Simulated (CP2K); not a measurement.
**Core excitations of dimethyl sulfoxide**

Wanted: line positions and strengths at the C K edge of dimethyl sulfoxide.

Main program and level: CP2K 2026.2; linear-response TDDFT with core-valence separation, all-electron GAPW.

Report form: the programs' logs are mostly left out.

**1. Starting point**

Bond lengths: C1–S2 1.809 Å, S2–C3 1.809 Å, S2–O4 1.500 Å, C1–H5 1.093 Å, C1–H6 1.092 Å, C1–H7 1.093 Å, C3–H8 1.093 Å, C3–H9 1.092 Å, C3–H10 1.093 Å. Angles: C1–S2–C3 95.8°, C1–S2–O4 107.5°, C3–S2–O4 107.5°, S2–C1–H5 108.6°, S2–C1–H6 109.5°, S2–C1–H7 110.0°, H5–C1–H6 109.3°, H5–C1–H7 109.4°, H6–C1–H7 110.1°, S2–C3–H8 110.0°, S2–C3–H9 108.6°, S2–C3–H10 109.5°, H8–C3–H9 109.4°, H8–C3–H10 110.1°.

**2. Relaxing the start structure**

The start structure is a rough guess, built from the bonding pattern.

run.inp reads:

```
&GLOBAL
  PROJECT mol
  RUN_TYPE GEO_OPT
  PRINT_LEVEL LOW
  PREFERRED_DIAG_LIBRARY SCALAPACK
&END GLOBAL
&MOTION
  &GEO_OPT
    OPTIMIZER BFGS
    MAX_ITER 60
    MAX_FORCE 6.0E-4
    MAX_DR 6.0E-3
    RMS_DR 3.0E-3
  &END GEO_OPT
&END MOTION
&FORCE_EVAL
  &DFT
    BASIS_SET_FILE_NAME BASIS_MOLOPT_UZH
    POTENTIAL_FILE_NAME POTENTIAL_UZH
    CHARGE 0
    &MGRID
      CUTOFF 320
      REL_CUTOFF 40
    &END MGRID
    &SCF
      EPS_SCF 1.0E-6
      MAX_SCF 60
    &END SCF
    &XC
      &XC_FUNCTIONAL PBE
      &END XC_FUNCTIONAL
    &END XC
  &END DFT
  &SUBSYS
    &CELL
      ABC 12 12 12
      PERIODIC XYZ
    &END CELL
    &TOPOLOGY
      &CENTER_COORDINATES
      &END CENTER_COORDINATES
    &END TOPOLOGY
    &COORD
      C    -1.269600    0.146100   -0.461800
      S    -0.077200   -1.025700    0.229400
      C     1.352800    0.075400    0.104500
      O    -0.396100   -1.187300    1.686200
      H    -2.259200   -0.316900   -0.450700
      H    -0.993000    0.382900   -1.491800
      H    -1.289300    1.057500    0.140600
      H     1.169300    0.991200    0.671400
      H     2.224400   -0.437800    0.517400
      H     1.538000    0.314600   -0.945300
    &END COORD
    &KIND C
      BASIS_SET TZV2P-MOLOPT-PBE-GTH-q4
      POTENTIAL GTH-PBE-q4
    &END KIND
    &KIND S
      BASIS_SET TZV2P-MOLOPT-PBE-GTH-q6
      POTENTIAL GTH-PBE-q6
    &END KIND
    &KIND O
      BASIS_SET TZV2P-MOLOPT-PBE-GTH-q6
      POTENTIAL GTH-PBE-q6
    &END KIND
    &KIND H
      BASIS_SET TZV2P-MOLOPT-PBE-GTH-q1
      POTENTIAL GTH-PBE-q1
    &END KIND
  &END SUBSYS
&END FORCE_EVAL
```

On the command line:

```bash
$ OMP_NUM_THREADS=4 cp2k.psmp -i run.inp -o run.out
```

Elapsed: 1.7 min, on 4 threads of Arm Neoverse V1, shared host; peak memory 1 GiB; 4.4 min of CPU time.

The optimisation converged. Bond lengths (Å): C1–S2 1.824, S2–C3 1.825, S2–O4 1.499, C–H 1.096 to 1.098.

**3. C K edge, PBEh(45%), aug-cc-pVDZ**

One atom of each bonding pattern is excited: C1 (bonded to S and 3 H), counted 2 times.

run.inp reads:

```
&GLOBAL
  PROJECT mol
  RUN_TYPE ENERGY
  PRINT_LEVEL LOW
  PREFERRED_DIAG_LIBRARY SCALAPACK
&END GLOBAL
&FORCE_EVAL
  &DFT
    BASIS_SET_FILE_NAME EMSL_BASIS_SETS
    POTENTIAL_FILE_NAME POTENTIAL
    AUTO_BASIS RI_XAS MEDIUM
    CHARGE 0
    &MGRID
      CUTOFF 300
      REL_CUTOFF 50
      NGRIDS 5
    &END MGRID
    &QS
      METHOD GAPW
    &END QS
    &POISSON
      PERIODIC NONE
      PSOLVER WAVELET
    &END POISSON
    &SCF
      SCF_GUESS ATOMIC
      EPS_SCF 1.0E-07
      MAX_SCF 60
    &END SCF
    &XC
      &XC_FUNCTIONAL
        &HYB_GGA_XC_PBEH
          _BETA 0.45
        &END HYB_GGA_XC_PBEH
      &END XC_FUNCTIONAL
      &HF
        FRACTION 0.45
        &MEMORY
          MAX_MEMORY 6000
        &END MEMORY
      &END HF
    &END XC
    &XAS_TDP
      &DONOR_STATES
        DEFINE_EXCITED BY_INDEX
        ATOM_LIST 1
        STATE_TYPES 1s
        N_SEARCH 8
        LOCALIZE
      &END DONOR_STATES
      TAMM_DANCOFF T
      N_EXCITED 30
      GRID C 150 200
      &KERNEL
        RI_REGION 3
        &XC_FUNCTIONAL
          &HYB_GGA_XC_PBEH
            _BETA 0.45
          &END HYB_GGA_XC_PBEH
        &END XC_FUNCTIONAL
        &EXACT_EXCHANGE
          FRACTION 0.45
        &END EXACT_EXCHANGE
      &END KERNEL
    &END XAS_TDP
    &LOCALIZE
    &END LOCALIZE
  &END DFT
  &SUBSYS
    &CELL
      ABC 13 13 13
      PERIODIC NONE
    &END CELL
    &TOPOLOGY
      &CENTER_COORDINATES
      &END CENTER_COORDINATES
    &END TOPOLOGY
    &COORD
      C    -1.277647    0.160513   -0.476566
      S    -0.079320   -1.029202    0.213073
      C     1.367122    0.078470    0.109803
      O    -0.410465   -1.180076    1.667435
      H    -2.257253   -0.330344   -0.444311
      H    -1.012185    0.399397   -1.514946
      H    -1.286183    1.062478    0.149302
      H     1.166222    0.986085    0.694023
      H     2.212985   -0.468438    0.542771
      H     1.576724    0.321116   -0.940584
    &END COORD
    &KIND C
      BASIS_SET aug-cc-pVDZ
      POTENTIAL ALL
    &END KIND
    &KIND S
      BASIS_SET aug-cc-pVDZ
      POTENTIAL ALL
    &END KIND
    &KIND O
      BASIS_SET aug-cc-pVDZ
      POTENTIAL ALL
    &END KIND
    &KIND H
      BASIS_SET aug-cc-pVDZ
      POTENTIAL ALL
    &END KIND
  &END SUBSYS
&END FORCE_EVAL
```

Wall time 45 s (4 threads); peak memory 1.7 GiB; 1.9 min of CPU time.

150 basis functions. The leading line of an atom is its first one with 35 % of the strongest within 2.5 eV of its lowest line over the strength cut. The first lines with a strength over 0.0015, states within 0.01 eV together:

| atom | energy (eV) | states | strength, one atom |
| --- | --- | --- | --- |
| C1 (bonded to S and 3 H), 2 alike | 283.91 | 1 | 0.0435 |
|  | 285.16 | 1 | 0.0236 |
|  | 285.26 | 1 | 0.0210 |
|  | 285.55 | 1 | 0.0032 |
|  | 286.11 | 1 | 0.0059 |
|  | 286.79 | 1 | 0.0017 |
|  | 286.82 | 1 | 0.0027 |

On this uncorrected scale the thresholds (GW2X ionisation energy less its shift, from the run below) lie at C1 286.8 eV; lines above them are discretised continuum.

Broadened with Gaussians of full width 0.5 eV, alike atoms added (oscillator strength per eV; rows of zeros left out):

```
E (eV)    sum
283.25  0.001
283.50  0.025
283.75  0.122
284.00  0.150
284.25  0.050
284.50  0.009
284.75  0.021
285.00  0.105
285.25  0.163
285.50  0.080
285.75  0.024
286.00  0.023
286.25  0.019
286.50  0.010
286.75  0.020
287.00  0.033
287.25  0.037
287.50  0.045
287.75  0.078
288.00  0.077
288.25  0.039
288.50  0.018
288.75  0.011
289.00  0.009
289.25  0.010
289.50  0.012
289.75  0.010
290.00  0.006
290.25  0.006
290.50  0.005
290.75  0.004
291.00  0.009
291.25  0.009
291.50  0.011
291.75  0.013
292.00  0.010
292.25  0.010
292.50  0.008
```

**4. GW2X correction, C K edge**

Changed: GW2X switched on. The orbitals of the earlier run with this functional and basis are copied in, so most of the SCF is skipped.

run.inp: that of step 3 with these lines changed.

```diff
@@ -25,3 +25,3 @@
     &SCF
-      SCF_GUESS ATOMIC
+      SCF_GUESS RESTART
       EPS_SCF 1.0E-07
@@ -64,2 +64,4 @@
       &END KERNEL
+      &GW2X
+      &END GW2X
     &END XAS_TDP
```

Run time: 14 s. Hardware: 4 threads; peak memory 1.7 GiB; 33 s of CPU time.

The closing ENERGY line (-551.569 Ha) differs from the SCF total energy (-552.935 Ha); it is printed after the GW2X step and isn't used here.

Against PBEh(45%) in aug-cc-pVDZ, the leading line moves by +5.92 eV, to 289.83 eV.

```
atom  GW2X shift (eV)  core ionisation energy (eV)  leading line (eV)  term value (eV)
  C1             5.92                       292.71             289.83             2.88
```

**5. Another functional, C K edge**

Changed: functional from PBEh(45%) to PBEh(60%).

run.inp: that of step 3 with these lines changed.

```diff
@@ -32,3 +32,3 @@
         &HYB_GGA_XC_PBEH
-          _BETA 0.45
+          _BETA 0.60
         &END HYB_GGA_XC_PBEH
@@ -36,3 +36,3 @@
       &HF
-        FRACTION 0.45
+        FRACTION 0.6
         &MEMORY
@@ -57,3 +57,3 @@
           &HYB_GGA_XC_PBEH
-            _BETA 0.45
+            _BETA 0.60
           &END HYB_GGA_XC_PBEH
@@ -61,3 +61,3 @@
         &EXACT_EXCHANGE
-          FRACTION 0.45
+          FRACTION 0.6
         &END EXACT_EXCHANGE
```

Wall time 40 s (4 threads); peak memory 1.7 GiB; 98 s of CPU time.

Against PBEh(45%) in aug-cc-pVDZ, the leading line moves by +4.16 eV, to 288.07 eV; the strength of C1's goes from 0.0435 to 0.0554. The next line of C1 over the strength cut lies 1.14 eV higher, against 1.25.

**6. GW2X on another functional, C K edge**

Changed: functional from PBEh(45%) to PBEh(60%) and GW2X switched on. The orbitals of the earlier run with this functional and basis are copied in, so most of the SCF is skipped.

run.inp: that of step 3 with these lines changed.

```diff
@@ -25,3 +25,3 @@
     &SCF
-      SCF_GUESS ATOMIC
+      SCF_GUESS RESTART
       EPS_SCF 1.0E-07
@@ -32,3 +32,3 @@
         &HYB_GGA_XC_PBEH
-          _BETA 0.45
+          _BETA 0.60
         &END HYB_GGA_XC_PBEH
@@ -36,3 +36,3 @@
       &HF
-        FRACTION 0.45
+        FRACTION 0.6
         &MEMORY
@@ -57,3 +57,3 @@
           &HYB_GGA_XC_PBEH
-            _BETA 0.45
+            _BETA 0.60
           &END HYB_GGA_XC_PBEH
@@ -61,5 +61,7 @@
         &EXACT_EXCHANGE
-          FRACTION 0.45
+          FRACTION 0.6
         &END EXACT_EXCHANGE
       &END KERNEL
+      &GW2X
+      &END GW2X
     &END XAS_TDP
```

Wall time 15 s (4 threads); peak memory 1.7 GiB; 34 s of CPU time.

The closing ENERGY line (-551.574 Ha) differs from the SCF total energy (-552.967 Ha); it is printed after the GW2X step and isn't used here.

Against PBEh(45%) in aug-cc-pVDZ, the leading line moves by +4.70 eV, to 288.61 eV. The next line of C1 over the strength cut lies 1.14 eV higher, against 1.25.

```csv
atom,GW2X shift (eV),core ionisation energy (eV),leading line (eV),term value (eV)
C1,0.55,292.90,288.61,4.29
```

**7. Another basis, C K edge**

Changed: basis from aug-cc-pVDZ to 6-311G**.

run.inp: that of step 3 with these lines changed.

```diff
@@ -90,3 +90,3 @@
     &KIND C
-      BASIS_SET aug-cc-pVDZ
+      BASIS_SET 6-311G**
       POTENTIAL ALL
@@ -94,3 +94,3 @@
     &KIND S
-      BASIS_SET aug-cc-pVDZ
+      BASIS_SET 6-311G**
       POTENTIAL ALL
@@ -98,3 +98,3 @@
     &KIND O
-      BASIS_SET aug-cc-pVDZ
+      BASIS_SET 6-311G**
       POTENTIAL ALL
@@ -102,3 +102,3 @@
     &KIND H
-      BASIS_SET aug-cc-pVDZ
+      BASIS_SET 6-311G**
       POTENTIAL ALL
```

The job ended after 36 s (4 threads; peak memory 1.5 GiB).

Against PBEh(45%) in aug-cc-pVDZ, the leading line moves by -0.11 eV, to 283.80 eV; the strength of C1's goes from 0.0435 to 0.0495. The next line of C1 over the strength cut lies 0.95 eV higher, against 1.25.

```
                             atom  energy (eV)  states  strength, one atom
C1 (bonded to S and 3 H), 2 alike       283.80       1              0.0495
                                        284.75       1              0.0032
                                        285.19       1              0.0275
                                        285.45       1              0.0374
```

**8. Scalar relativity, C K edge**

Changed: relativity from none to ZORA.

run.inp: that of step 3 with these lines changed.

```diff
@@ -29,2 +29,7 @@
     &END SCF
+    &RELATIVISTIC
+      METHOD ZORA
+      ZORA_TYPE MP
+      TRANSFORMATION ATOM
+    &END RELATIVISTIC
     &XC
```

Run time: 41 s. Hardware: 4 threads; peak memory 1.7 GiB.

Against PBEh(45%) in aug-cc-pVDZ, the leading line moves by +0.29 eV, to 284.20 eV.

**9. The C K edge level by level**

| level | exact exchange (%) | C1 (eV) |
| --- | --- | --- |
| PBEh(45%) | 45 | 283.91 |
| PBEh(60%) | 60 | 288.07 |
| PBEh(45%) + GW2X | 45 | 289.83 |
| PBEh(60%) + GW2X | 60 | 288.61 |

Leading lines.

**10. Summary of results**

| Item | Value |
| --- | --- |
| C 1s ionisation energy, PBEh(45%) + GW2X | C1 292.71 eV |
| C K edge, leading lines, PBEh(45%) + GW2X | C1 289.83 eV |

What this shows: ZORA raises the C K line by 0.29 eV in this basis. With GW2X the ionisation energy of C1 follows the functional less (292.71 and 292.90 eV) than the term value does (2.88 and 4.29 eV). At the C K edge the leading line of C1 moves from 283.9 eV (PBEh(45%)) to 288.1 eV (PBEh(60%)); with GW2X it lies at 289.8 eV (PBEh(45%)) and 288.6 eV (PBEh(60%)). Lines are vertical, at one geometry, with no vibrational structure. GW2X ionisation energies and lines can be off by 1 to 2 eV either way, and a good line position may hide errors that cancel. These values hold no scalar relativity, about 0.1 eV for C 1s. Rydberg lines, and the discretised continuum above threshold, depend on the basis and the box.

[Logs are printed without paths, hosts, clocks, repeated set-up lines and the standing remarks that a program may print on its own settings, such as how far it seeks lower states.]

[Hosts, paths, dates, database ids (printed as entryN), source tags and the programs' standing remarks are cut or masked in the printed files.]
